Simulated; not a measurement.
Entries from a set of simulations; values are calculated unless marked as measured.

### HfSi (model cell, started as rocksalt type): from the cell to its phonons

It takes space group Fm-3m (No. 225, cubic). Conventional cell: a = 5.356 Å, b = 5.356 Å, c = 5.356 Å, α = 90.00°, β = 90.00°, γ = 90.00°. Nearest to Hf lie 6 Si at 2.68 Å. Nearest to Si lie 6 Hf at 2.68 Å. Farther neighbours are not listed.

```xyz
2
Lattice="0.0000 2.6778 2.6778 2.6778 0.0000 2.6778 2.6778 2.6778 0.0000" Properties=species:S:1:pos:R:3 pbc="T T T"
Hf    0.0000    0.0000    0.0000
Si    2.6778    2.6778    2.6778
```

| Quantity | Value |
| --- | --- |
| method | DFT PBE, scalar-relativistic, plane waves, PAW |
| program | unnamed code |
| settings of one run | cutoff 420 eV, 12×12×12 k-mesh, 4×4×4 q-mesh, Methfessel-Paxton occupations, smearing width 0.15 eV |
| cost | 3 runs, 6.2 min in all on 4 threads of Arm Neoverse V1, shared host (the runs of this entry) |
| notes | The structure was built from a prototype and need not be the compound’s stable phase. With no gap, or one that is small against the smearing, the frequencies hang on the k mesh and the smearing, most of all near Kohn anomalies. Spin-orbit coupling is left out, which can matter for the heavy elements here. The starting cell was built on a prototype and not taken from a measurement, so the phase need not exist. These are harmonic frequencies at zero temperature: anharmonic shifts, linewidths and thermal expansion are left out. |
| space group after relaxation (within 0.01 Å) | Fm-3m |
| volume per atom | 19.2 Å³ |
| electronic character | no gap on this mesh |
| highest optical mode at the zone centre (no LO-TO term) | 335 cm⁻¹ |
| lowest optical zone-centre mode | 335 cm⁻¹ |
| lowest mode on the q mesh (acoustic modes at Γ apart) | 51.4 cm⁻¹ |
| highest frequency on the path or at a solved wavevector | 354 cm⁻¹ |
| zero-point energy per atom | 40.4 meV |
| heat capacity at 300 K | 22.3 J/(mol atoms K) |
| vibrational entropy at 300 K | 30.0 J/(mol atoms K) |
| Debye temperature (second moment) | 459 K |
| imaginary modes on the 4×4×4 q mesh | none |

The structure is a minimum as far as tested: no mode is imaginary at the 8 irreducible wavevectors of the 4×4×4 mesh, and the softest away from the acoustic zeros lies at 51 cm⁻¹. The optical modes at Γ form one degenerate level at 335 cm⁻¹.

[Logs are printed without paths, hosts, clocks, repeated set-up lines and the standing remarks that a program may print on its own settings, such as how far it seeks lower states.]

[Hosts, paths, dates, database ids (printed as entryN), source tags and the programs' standing remarks are cut or masked in the printed files.]
